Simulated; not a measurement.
# blue phosphorene on NbC(111): work function and capacitance

How does blue phosphorene on NbC(111) act as a gate dielectric or work-function layer?

Method: plane-wave DFT, PBE-D3(BJ), built-in PAW.

**1. Set-up**

The cell holds 7 atoms: 4 Nb and 3 C. Cell: a = 3.280 Å, b = 3.280 Å, c = 25.516 Å, α = 90.0°, β = 90.0°, γ = 120.0°. Vacuum lies along c.

**2. The bare metal**

The metal alone, strained to the film's lattice, gives the work function from which the change is counted. The dipole correction removes the false field that a one-sided slab makes across the periodic vacuum, so each face gets a flat vacuum level of its own.

Contents of input.yaml:

```yaml
crystal:
  lattice:
    - [3.28, 0.0, 0.0]
    - [-1.64, 2.8405633244, 0.0]
    - [0.0, 0.0, 25.5162825144]
  atoms:
    - { symbol: Nb, position: [0.66666667, 0.33333333, 0.3527159568] }
    - { symbol: C, position: [0.0, 0.0, 0.4018106378] }
    - { symbol: Nb, position: [0.33333333, 0.66666667, 0.4509053189] }
    - { symbol: C, position: [0.66666667, 0.33333333, 0.5] }
    - { symbol: Nb, position: [0.0, 0.0, 0.5490946811] }
    - { symbol: C, position: [0.33333333, 0.66666667, 0.5981893622] }
    - { symbol: Nb, position: [0.66666667, 0.33333333, 0.6472840432] }
kpoints:
  mp_grid: { grid: [12, 12, 1] }
hamiltonian:
  xc: pbe
  dispersion: d3bj
scf:
  occupations: { method: fermi_dirac, width: 0.1 }
  convergence: { dr2_threshold: 1.0e-09 }
efield:
  axis: 3
  dipole_correction: true
  ramp_position: 0.97
  ramp_width: 0.06
relax:
  f_tol: 0.01
  max_steps: 90
  constraints: [{ sites: [0, 1, 2] }]
output:
  write_potential: true
  write_density: true
  volumetric_format: npy
```

Launch:

```console
$ dft run input.yaml --threads 4 --pin off --max-ram 6144MiB --backend cpu --events-out ev --progress --plain --runs-dir out
```

Numbers of over 12 decimals in the logs are rounded to 6 here.

Log:

```text
Engine: dft, aarch64-unknown-linux-gnu
Pseudopotentials: kind: paw
Pseudopotential: Nb, paw, valence charge 13, recommended cutoff 420 eV (normal), Nb.paw
Pseudopotential: C, paw, valence charge 4, recommended cutoff 420 eV (normal), C.paw
Functional definition: PBE
  parameter kappa = 0.804
  parameter beta = 0.066725
  exchange = pbe_x(kappa = kappa, mu = beta*pi^2/3)
  correlation = pbe_c(beta = beta)
Crystal: 7 atoms, lattice volume = 237.736 Å³
Basis set: ecut = 420 eV, 4729 PW (Γ), exchange–correlation on 48×48×360 points (8 copies of the dense FFT grid, shifted against one another)
Bands: 39, of which v1, the nominal top of the filled ones, is band 32 counted from 1 (31 counted from 0)
Symmetry: 6 space group operations
k-points: 19 of 144 (time reversal used)
Non-local potential: Nb, projectors of the file, l = 0: 3, l = 1: 2, l = 2: 2, l = 3: 1
Non-local potential: C, projectors of the file, l = 0: 2, l = 1: 2, l = 2: 1
PAW form: soft (Blöchl's): semilocal exchange-correlation on the pseudo side does not see the compensation charge
PAW one-centre angular grid: Nb, 590 points (default); XC on 64 Gauss nodes
PAW one-centre angular grid: C, 110 points (default); XC on 64 Gauss nodes
Initial density: superposition of atomic densities (neutral atoms: chi_scale 0, normalization atom), corrected by the library's trained network
Initial wavefunctions: pseudopotential atomic-orbital guess
Functional: x = pbe(κ = 0.804, μ = 0.219515), c = pbe(β = 0.066725)
SCF iter   1: F=—  HF=-18965.363157 eV  |F-HF|=—  |Δ(HF+E_count)|=         —  Δρ=4.48e-3  dr2=1.38e-1  ethr=1.77e-3  p=-0.000 e·Å  D=-9.27e-15 V/Å  ΔV_dip=0.00 eV  dr2_dipole=8.74e-8  V_vac-E_F(+/−)=4.65/4.65 eV  ⟨swp⟩=7.4  Hψ=3521  notcnv=0
efield: sawtooth ramp at fractional position 0.9700 (set: `efield.ramp_position`, or a place that a band, a saddle search or an elastic batch's reference lends), width 0.0600; the density the first Hamiltonian is built on has a dipole p = -0.000 e·Å; the dipole correction subtracts the counter field D = -9.27e-15 V/Å, which shifts the + side's vacuum level by +0.00 eV against the − side's; the planar-averaged density in the ramp window peaks in size at 2.3e-5 e/Å³
preconditioner: auto → LDOS  [metal: Δε(μ)=0.028 eV  Ē_g=6.065 eV  σ=0.100 eV  W_gap=0.07  n_scr=16 (ndim 8)  ℏωp=13.6 eV  f_vac=0.540  D(μ)=3.83/eV (n_scr^D=12)  β→1.0]
SCF iter   2: F=—  HF=-18965.358949 eV  |F-HF|=—  |Δ(HF+E_count)|=   4.21e-3  Δρ=3.97e-3  dr2=1.26e-1  ethr=2.15e-4  p=-0.000 e·Å  D=-9.68e-6 V/Å  ΔV_dip=0.00 eV  dr2_dipole=2.81e-8  V_vac-E_F(+/−)=4.48/4.48 eV  ⟨swp⟩=2.1  Hψ=1331  notcnv=0
SCF iter   3: F=—  HF=-18965.345855 eV  |F-HF|=—  |Δ(HF+E_count)|=   1.31e-2  Δρ=1.25e-3  dr2=8.60e-3  ethr=1.97e-4  p=-0.000 e·Å  D=-4.26e-6 V/Å  ΔV_dip=0.00 eV  dr2_dipole=4.42e-8  V_vac-E_F(+/−)=4.51/4.51 eV  ⟨swp⟩=2.1  Hψ=1169  notcnv=0
SCF iter   4: F=—  HF=-18965.344909 eV  |F-HF|=—  |Δ(HF+E_count)|=   9.46e-4  Δρ=5.43e-4  dr2=1.64e-3  ethr=1.34e-5  p=-0.000 e·Å  D=-1.07e-6 V/Å  ΔV_dip=0.00 eV  dr2_dipole=6.33e-11  V_vac-E_F(+/−)=4.47/4.47 eV  ⟨swp⟩=3.2  Hψ=1299  notcnv=0
SCF iter   5: F=—  HF=-18965.344709 eV  |F-HF|=—  |Δ(HF+E_count)|=   2.00e-4  Δρ=1.39e-4  dr2=1.09e-4  ethr=2.56e-6  p=-0.000 e·Å  D=-2.77e-7 V/Å  ΔV_dip=0.00 eV  dr2_dipole=7.72e-10  V_vac-E_F(+/−)=4.45/4.45 eV  ⟨swp⟩=2.1  Hψ=1046  notcnv=0
SCF iter   6: F=—  HF=-18965.344733 eV  |F-HF|=—  |Δ(HF+E_count)|=   2.38e-5  Δρ=5.12e-5  dr2=8.36e-6  ethr=1.71e-7  p=0.000 e·Å  D=3.11e-8 V/Å  ΔV_dip=-0.00 eV  dr2_dipole=4.89e-13  V_vac-E_F(+/−)=4.42/4.42 eV  ⟨swp⟩=2.6  Hψ=1168  notcnv=0
SCF iter   7: F=—  HF=-18965.344746 eV  |F-HF|=—  |Δ(HF+E_count)|=   1.28e-5  Δρ=2.64e-5  dr2=3.76e-6  ethr=1.31e-8  p=0.000 e·Å  D=1.20e-8 V/Å  ΔV_dip=-0.00 eV  dr2_dipole=7.50e-11  V_vac-E_F(+/−)=4.42/4.42 eV  ⟨swp⟩=2.4  Hψ=1318  notcnv=0
SCF iter   8: F=—  HF=-18965.344568 eV  |F-HF|=—  |Δ(HF+E_count)|=   1.78e-4  Δρ=1.07e-5  dr2=3.49e-7  ethr=5.88e-9  p=0.000 e·Å  D=9.68e-10 V/Å  ΔV_dip=-0.00 eV  dr2_dipole=6.85e-12  V_vac-E_F(+/−)=4.42/4.42 eV  ⟨swp⟩=2.1  Hψ=1057  notcnv=0
SCF iter   9: F=—  HF=-18965.344569 eV  |F-HF|=—  |Δ(HF+E_count)|=   3.43e-7  Δρ=2.86e-6  dr2=3.33e-8  ethr=5.46e-10  p=-0.000 e·Å  D=-1.76e-8 V/Å  ΔV_dip=0.00 eV  dr2_dipole=1.78e-13  V_vac-E_F(+/−)=4.42/4.42 eV  ⟨swp⟩=2.8  Hψ=1162  notcnv=0
SCF iter  10: F=—  HF=-18965.344569 eV  |F-HF|=—  |Δ(HF+E_count)|=   5.25e-8  Δρ=9.51e-7  dr2=3.12e-9  ethr=5.20e-11  p=-0.000 e·Å  D=-2.26e-8 V/Å  ΔV_dip=0.00 eV  dr2_dipole=9.93e-14  V_vac-E_F(+/−)=4.42/4.42 eV  ⟨swp⟩=2.9  Hψ=1412  notcnv=0
SCF iter  11: F=-18965.344569 eV  HF=-18965.344569 eV  |F-HF|=7.28e-10  |Δ(HF+E_count)|=   2.64e-9  Δρ=2.42e-7  dr2=1.24e-10  ethr=1.56e-12  p=-0.000 e·Å  D=-9.59e-9 V/Å  ΔV_dip=0.00 eV  dr2_dipole=1.40e-14  V_vac-E_F(+/−)=4.42/4.42 eV  ⟨swp⟩=9.1  Hψ=4968  notcnv=0
SCF 1 converged in 11 iterations: F = -18965.344569 eV  dr2 = 1.24e-10
  greatest PAW one-centre occupation: 0.998 electrons in one spin orbital (limit 2), on the Nb atom at site 2 (counted from 0), in its partial waves of l = 0
relax step   1: F+E_penalty+E_count = -18965.34456859 eV  Δ(F+E_penalty+E_count) = +0.000e0 eV  max|allowed force component| = 2.105e0 eV/Å  Δτ_max = 0.0000 Å  (11 SCF iters, accepted)
Initial density: handed on by an earlier stage of this run
Initial wavefunctions: those handed on with the density
iter 1 solved again at ethr=2.84e-3 eV; its pass at ethr=3.10e-3 eV (dr2=1.82e0 eV) is discarded
SCF iter   1: F=—  HF=-18965.553211 eV  |F-HF|=—  |Δ(HF+E_count)|=         —  Δρ=1.28e-2  dr2=2.06e0  ethr=2.84e-3  p=-0.000 e·Å  D=-5.33e-8 V/Å  ΔV_dip=0.00 eV  dr2_dipole=2.92e-1  V_vac-E_F(+/−)=4.54/4.54 eV  ⟨swp⟩=1.1  Hψ=2865  notcnv=0
efield: sawtooth ramp at fractional position 0.9700 (set: `efield.ramp_position`, or a place that a band, a saddle search or an elastic batch's reference lends), width 0.0600; the density the first Hamiltonian is built on has a dipole p = -0.000 e·Å; the dipole correction subtracts the counter field D = -5.33e-8 V/Å, which shifts the + side's vacuum level by +0.00 eV against the − side's; the planar-averaged density in the ramp window peaks in size at 5.3e-7 e/Å³
preconditioner: auto → LDOS  [metal: Δε(μ)=0.032 eV  Ē_g=6.159 eV  σ=0.100 eV  W_gap=0.08  n_scr=16 (ndim 8)  ℏωp=13.6 eV  f_vac=0.551  D(μ)=4.72/eV (n_scr^D=14)  β→1.0]
[...]
SCF iter  10: F=—  HF=-18965.555417 eV  |F-HF|=—  |Δ(HF+E_count)|=   3.80e-9  Δρ=6.72e-7  dr2=4.03e-9  ethr=1.62e-11  p=0.005 e·Å  D=3.97e-3 V/Å  ΔV_dip=-0.10 eV  dr2_dipole=3.08e-10  V_vac-E_F(+/−)=4.33/4.43 eV  ⟨swp⟩=2.7  Hψ=1359  notcnv=0
SCF iter  11: F=-18965.555417 eV  HF=-18965.555417 eV  |F-HF|=5.17e-10  |Δ(HF+E_count)|=  1.09e-10  Δρ=3.30e-7  dr2=8.88e-10  ethr=1.56e-12  p=0.005 e·Å  D=3.98e-3 V/Å  ΔV_dip=-0.10 eV  dr2_dipole=1.28e-10  V_vac-E_F(+/−)=4.33/4.43 eV  ⟨swp⟩=6.7  Hψ=4867  notcnv=0
SCF 3 converged in 11 iterations: F = -18965.555417 eV  dr2 = 8.88e-10
relax step   3: F+E_penalty+E_count = -18965.55541714 eV  Δ(F+E_penalty+E_count) = -1.343e-1 eV  max|allowed force component| = 4.243e-1 eV/Å  Δτ_max = 0.0739 Å  (11 SCF iters, accepted)
[...]
relax step   4: F+E_penalty+E_count = -18965.56490142 eV  Δ(F+E_penalty+E_count) = -9.484e-3 eV  max|allowed force component| = 5.610e-2 eV/Å  Δτ_max = 0.0372 Å  (9 SCF iters, accepted)
[...]
relax step   5: F+E_penalty+E_count = -18965.56506396 eV  Δ(F+E_penalty+E_count) = -1.625e-4 eV  max|allowed force component| = 2.445e-2 eV/Å  Δτ_max = 0.0145 Å  (9 SCF iters, accepted)
SCF iter   1: F=—  HF=-18965.565485 eV  |F-HF|=—  |Δ(HF+E_count)|=         —  Δρ=4.45e-4  dr2=3.37e-3  ethr=5.08e-5  p=0.007 e·Å  D=5.00e-3 V/Å  ΔV_dip=-0.13 eV  dr2_dipole=1.16e-3  V_vac-E_F(+/−)=4.32/4.45 eV  ⟨swp⟩=1.4  Hψ=1065  notcnv=0
efield: sawtooth ramp at fractional position 0.9700 (set: `efield.ramp_position`, or a place that a band, a saddle search or an elastic batch's reference lends), width 0.0600; the density the first Hamiltonian is built on has a dipole p = 0.007 e·Å; the dipole correction subtracts the counter field D = 5.00e-3 V/Å, which shifts the + side's vacuum level by -0.13 eV against the − side's; the planar-averaged density in the ramp window peaks in size at 9.0e-7 e/Å³
preconditioner: auto → LDOS  [metal: Δε(μ)=0.048 eV  Ē_g=6.077 eV  σ=0.100 eV  W_gap=0.12  n_scr=16 (ndim 8)  ℏωp=13.6 eV  f_vac=0.547  D(μ)=4.50/eV (n_scr^D=14)  β→1.0]
SCF iter   2: F=—  HF=-18965.565397 eV  |F-HF|=—  |Δ(HF+E_count)|=   8.73e-5  Δρ=2.02e-4  dr2=1.61e-4  ethr=5.27e-6  p=0.006 e·Å  D=4.93e-3 V/Å  ΔV_dip=-0.13 eV  dr2_dipole=2.07e-6  V_vac-E_F(+/−)=4.32/4.45 eV  ⟨swp⟩=1.2  Hψ=911  notcnv=0
SCF iter   3: F=—  HF=-18965.565369 eV  |F-HF|=—  |Δ(HF+E_count)|=   2.87e-5  Δρ=1.23e-4  dr2=5.63e-5  ethr=2.52e-7  p=0.006 e·Å  D=4.90e-3 V/Å  ΔV_dip=-0.13 eV  dr2_dipole=1.29e-7  V_vac-E_F(+/−)=4.32/4.44 eV  ⟨swp⟩=3.1  Hψ=1449  notcnv=0
SCF iter   4: F=—  HF=-18965.565355 eV  |F-HF|=—  |Δ(HF+E_count)|=   1.36e-5  Δρ=1.62e-5  dr2=1.49e-6  ethr=8.79e-8  p=0.006 e·Å  D=4.92e-3 V/Å  ΔV_dip=-0.13 eV  dr2_dipole=1.01e-7  V_vac-E_F(+/−)=4.32/4.44 eV  ⟨swp⟩=2.1  Hψ=1077  notcnv=0
SCF iter   5: F=—  HF=-18965.565184 eV  |F-HF|=—  |Δ(HF+E_count)|=   1.71e-4  Δρ=5.90e-6  dr2=1.75e-7  ethr=2.33e-9  p=0.006 e·Å  D=4.93e-3 V/Å  ΔV_dip=-0.13 eV  dr2_dipole=1.19e-8  V_vac-E_F(+/−)=4.32/4.44 eV  ⟨swp⟩=2.1  Hψ=1310  notcnv=0
SCF iter   6: F=—  HF=-18965.565184 eV  |F-HF|=—  |Δ(HF+E_count)|=   7.54e-8  Δρ=2.09e-6  dr2=1.99e-8  ethr=2.73e-10  p=0.006 e·Å  D=4.94e-3 V/Å  ΔV_dip=-0.13 eV  dr2_dipole=4.51e-10  V_vac-E_F(+/−)=4.32/4.44 eV  ⟨swp⟩=2.2  Hψ=1145  notcnv=0
SCF iter   7: F=—  HF=-18965.565184 eV  |F-HF|=—  |Δ(HF+E_count)|=   1.98e-8  Δρ=8.37e-7  dr2=3.26e-9  ethr=3.11e-11  p=0.007 e·Å  D=4.95e-3 V/Å  ΔV_dip=-0.13 eV  dr2_dipole=2.41e-10  V_vac-E_F(+/−)=4.32/4.44 eV  ⟨swp⟩=2.4  Hψ=1192  notcnv=0
SCF iter   8: F=-18965.565184 eV  HF=-18965.565184 eV  |F-HF|=3.86e-10  |Δ(HF+E_count)|=   2.38e-9  Δρ=4.22e-7  dr2=7.17e-10  ethr=1.56e-12  p=0.007 e·Å  D=4.96e-3 V/Å  ΔV_dip=-0.13 eV  dr2_dipole=1.13e-11  V_vac-E_F(+/−)=4.32/4.44 eV  ⟨swp⟩=9.2  Hψ=4951  notcnv=0
SCF 6 converged in 8 iterations: F = -18965.565184 eV  dr2 = 7.17e-10
relax step   6: F+E_penalty+E_count = -18965.56518396 eV  Δ(F+E_penalty+E_count) = -1.200e-4 eV  max|allowed force component| = 7.396e-4 eV/Å  Δτ_max = 0.0054 Å  (8 SCF iters, accepted)
NSCF: frozen V_eff on 19 k-points
the band table was solved once a step of the walk had ended and its energy, with any forces and stress, was formed, with the checks that follow a solve (3263 applications of the Hamiltonian). They found nothing against the state; the energy, forces and stress were not computed again (output.eigenvalues in the input reference)
WARN: The output density's exchange-correlation potential varies sharply where the density is thin. Do not read a vacuum level from v_tot or v_xc, or from such a field of the output density. On a cell that repeats whose density bears no net charge and no dipole along the vacuum's axis use v_es (v_loc + v_h of the components); under efield.dipole_correction with no amplitude use v_es + v_field, which holds any externa [...]
SCF converged after 8 iterations
Free energy (F): -18965.565184 eV
Harris-Foulkes:  -18965.565184 eV  (|F-HF|=3.86e-10)
Internal energy: -18965.416222 eV  (E = F + TS)
E sigma→0 (E₀):  -18965.490703 eV
Entropy (-TS):   -0.148962 eV (-21.280 meV/atom)
Fermi energy:    3.934322 eV
Dipole field:    D = 0.004953 V/Å  (p = 0.006507 e·Å, saw-weighted, corrected)
Work function:   Φ+ = 4.3182 eV   Φ− = 4.4446 eV
Levels:          The Fermi level and band energies are counted from a zero that moves with the ramp; work functions are not
--- Per-component energies (eV) ---
  E_band       = -1093.662512
  E_kinetic    = 1827.455557
  E_local      = -71327.219995  (includes V_loc(G=0)·N_el)
  E_nonlocal   = 552.373891
  E_hartree    = 34661.488410
  E_xc         = -842.405963
  E_vxc        = -1025.317225  (∫ρ·V_xc dr)
  E_paw        = -12586.808140  (= ΣΔE_a)
  E_vpaw       = -443.933257  (= ΣTr[D̂ρ^β])
  E_aug_tail   = 0.000056  (compensation charges beyond the density's cutoff)
  E_efield     = 0.000016  (sawtooth field / dipole correction)
  E_vefield    = 0.003649  (∫n·V_field dr)
  E_ewald      = 28752.366685
  E_disp       = -2.666739  (pairwise vdW)
  E_smearing   = -0.148962  (= −TS)
  E_closure    = -0.000000  (closes the sum)
  Σ components = -18965.565184   (vs F -18965.565184, Δ=0.00e0)
--- Forces (eV/Å), atoms counted from 1 ---
  atom   1  Nb    -0.00000000     0.00000000     1.96749175
  atom   2  C      0.00000000    -0.00000000    -1.44939790
  atom   3  Nb     0.00000000    -0.00000000    -0.51975948
  atom   4  C     -0.00000000     0.00000000     0.00029188
  atom   5  Nb    -0.00000000     0.00000000     0.00059363
  atom   6  C     -0.00000000     0.00000000     0.00004881
  atom   7  Nb     0.00000000    -0.00000000     0.00073957
  max |Σ_I F_I| component: 8.25e-6 eV/Å
--- Band table (eV; the first three rows and the last of 19) ---
  k-point 0: bands = [... 28 lower, 2.9118, 2.9118, 3.2856, 3.4816, 3.6027, 3.9737, 3.9737, 4.6844, ... 3 higher]
  k-point 1: bands = [... 28 lower, 2.7213, 3.0974, 3.1953, 3.5165, 3.7257, 4.0087, 4.0254, 4.4663, ... 3 higher]
  k-point 2: bands = [... 28 lower, 2.2009, 3.1105, 3.2991, 3.5584, 3.8359, 4.1698, 4.2384, 4.5607, ... 3 higher]
  k-point 18: bands = [... 28 lower, 3.0444, 3.2663, 3.5901, 3.6047, 4.5374, 5.2235, 5.3334, 5.3599, ... 3 higher]
--- Relaxed structure (6 steps of the walk, 6 accepted, 0 SCFs on fresh bases) ---
  F+E_penalty+E_count = -18965.56518396 eV   max|allowed force component| = 7.396e-4 eV/Å
  atoms:
    - { symbol: Nb, position: [0.666667, 0.333333, 0.352716] }
    - { symbol: C, position: [5.211250928537753e-17, 5.2867763131549054e-17, 0.401811] }
    - { symbol: Nb, position: [0.333333, 0.666667, 0.450905] }
    - { symbol: C, position: [0.666667, 0.333333, 0.500541] }
    - { symbol: Nb, position: [5.2112509285377675e-17, 5.286776313154867e-17, 0.550222] }
    - { symbol: C, position: [0.333333, 0.666667, 0.601758] }
    - { symbol: Nb, position: [0.666667, 0.333333, 0.642691] }
```

Run time: 43 s. Hardware: 4 threads of Arm Neoverse N1, shared host; peak memory 0.65 GiB.

Step by step:

```
step  energy less that of the first step (eV)  largest force component (eV/Å)
   1                                   0.0000                          2.1051
   2                                  -0.0766                          1.9376
   3                                  -0.2108                          0.4243
   4                                  -0.2203                          0.0561
   5                                  -0.2205                          0.0244
   6                                  -0.2206                          0.0007
```

The run keeps the 6 symmetry operations that it works with, so distortions that break them were not tested.

The atoms that moved most (Å):

```
atom     dx     dy      dz  length
 Nb7  0.000  0.000  -0.117   0.117
  C6  0.000  0.000   0.091   0.091
 Nb5  0.000  0.000   0.029   0.029
  C4  0.000  0.000   0.014   0.014
```

Final coordinates:

```cif
data_structure
_symmetry_space_group_name_H-M 'P 1'
_symmetry_Int_Tables_number 1
_cell_length_a 3.2800
_cell_length_b 3.2800
_cell_length_c 25.5163
_cell_angle_alpha 90.000
_cell_angle_beta 90.000
_cell_angle_gamma 120.000
_cell_volume 237.74
loop_
_atom_site_label
_atom_site_type_symbol
_atom_site_fract_x
_atom_site_fract_y
_atom_site_fract_z
_atom_site_occupancy
Nb1 Nb 0.66667 0.33333 0.35272 1
C2 C 0.00000 0.00000 0.40181 1
Nb3 Nb 0.33333 0.66667 0.45091 1
C4 C 0.66667 0.33333 0.50054 1
Nb5 Nb 0.00000 0.00000 0.55022 1
C6 C 0.33333 0.66667 0.60176 1
Nb7 Nb 0.66667 0.33333 0.64269 1
```

Numbers from this step:

```yaml
energy_at_zero_smearing: -18965.4907 eV
work_function_upper_face: 4.318 eV
work_function_lower_face: 4.445 eV
dipole_along_the_normal: 0.006507 e·Å
step_between_the_vacuum_levels: -0.1264 eV
```

Running mean over 2.505 and then 4.44 Å of the planar mean; the ramp of the sawtooth is left out. The electron's electrostatic potential energy less the Fermi level by z:

```
z (Å)  electron's electrostatic potential energy less the Fermi level (eV)
    3                                                                 4.44
    4                                                                 4.41
    5                                                                 4.16
    6                                                                 2.67
    7                                                               -0.256
    8                                                                -3.80
    9                                                                -7.34
   10                                                                -10.2
   11                                                                -11.4
   12                                                                -11.7
   13                                                                -11.9
   14                                                                -12.0
   15                                                                -11.3
   16                                                                -9.16
   17                                                                -5.73
   18                                                                -1.94
   19                                                                 1.47
   20                                                                 3.66
   21                                                                 4.24
   22                                                                 4.31
```

The relaxation took 6 steps and lowered the energy by 0.22 eV; the largest force on the free atoms ends at 7.4e-4 eV/Å.

The work function of the upper face is 4.32 eV.

[end of part 1 of 5]

[Logs are printed without paths, hosts, clocks, repeated set-up lines and the standing remarks that a program may print on its own settings, such as how far it seeks lower states.]

[Hosts, paths, dates, database ids (printed as entryN), source tags and the programs' standing remarks are cut or masked in the printed files.]

[Maps of the electrostatic potential energy from the program leave out the sawtooth potential of an applied field or a dipole correction, so their vacuum need not be flat; planar profiles and work functions include it.]
